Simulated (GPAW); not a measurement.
```
STM contrast on 1T-CdCl2 monolayer
1.0
     3.89137    0.00000    0.00000
    -1.94569    3.37003    0.00000
     0.00000    0.00000   16.88310
Cl Cd
2 1
Direct
  0.66667 0.33333 0.41462
  0.33333 0.66667 0.58538
  0.00000 0.00000 0.50000
# method: GPAW, PAW setups; slab in vacuum (and 1 further level or step)
# program: GPAW 26.7.0
# settings of one run: mode pw, cutoff 400 eV, PBE, k mesh (9, 9), fermi-dirac smearing, smearing width 0.05 eV, nbands 160, dipole on, probe 4.8 Å, height 3 Å, vac 7 Å, STM (-2, -1, 1.5) V
# cost: 3 runs, 5.4 min in all on 1 thread of Intel Xeon Platinum 8375C at 2.90GHz (Ice Lake), shared host (the runs of this entry)
# notes: The layer’s cell and atoms come from the relaxation; spin-orbit coupling and temperature are left out.
# work function, both faces (Fermi level placed in the gap by the smearing): 5.79 eV
# ionisation energy from the upper face (highest filled level on the mesh): 8.02 eV
# electron affinity from the upper face (lowest empty Kohn-Sham level on the mesh): 4.12 eV
# dipole along the normal: -1.6e-4 e Å, near the numerical noise
```

[Logs are printed without paths, hosts, clocks, repeated set-up lines and the standing remarks that a program may print on its own settings, such as how far it seeks lower states.]

[Hosts, paths, dates, database ids (printed as entryN), source tags and the programs' standing remarks are cut or masked in the printed files.]
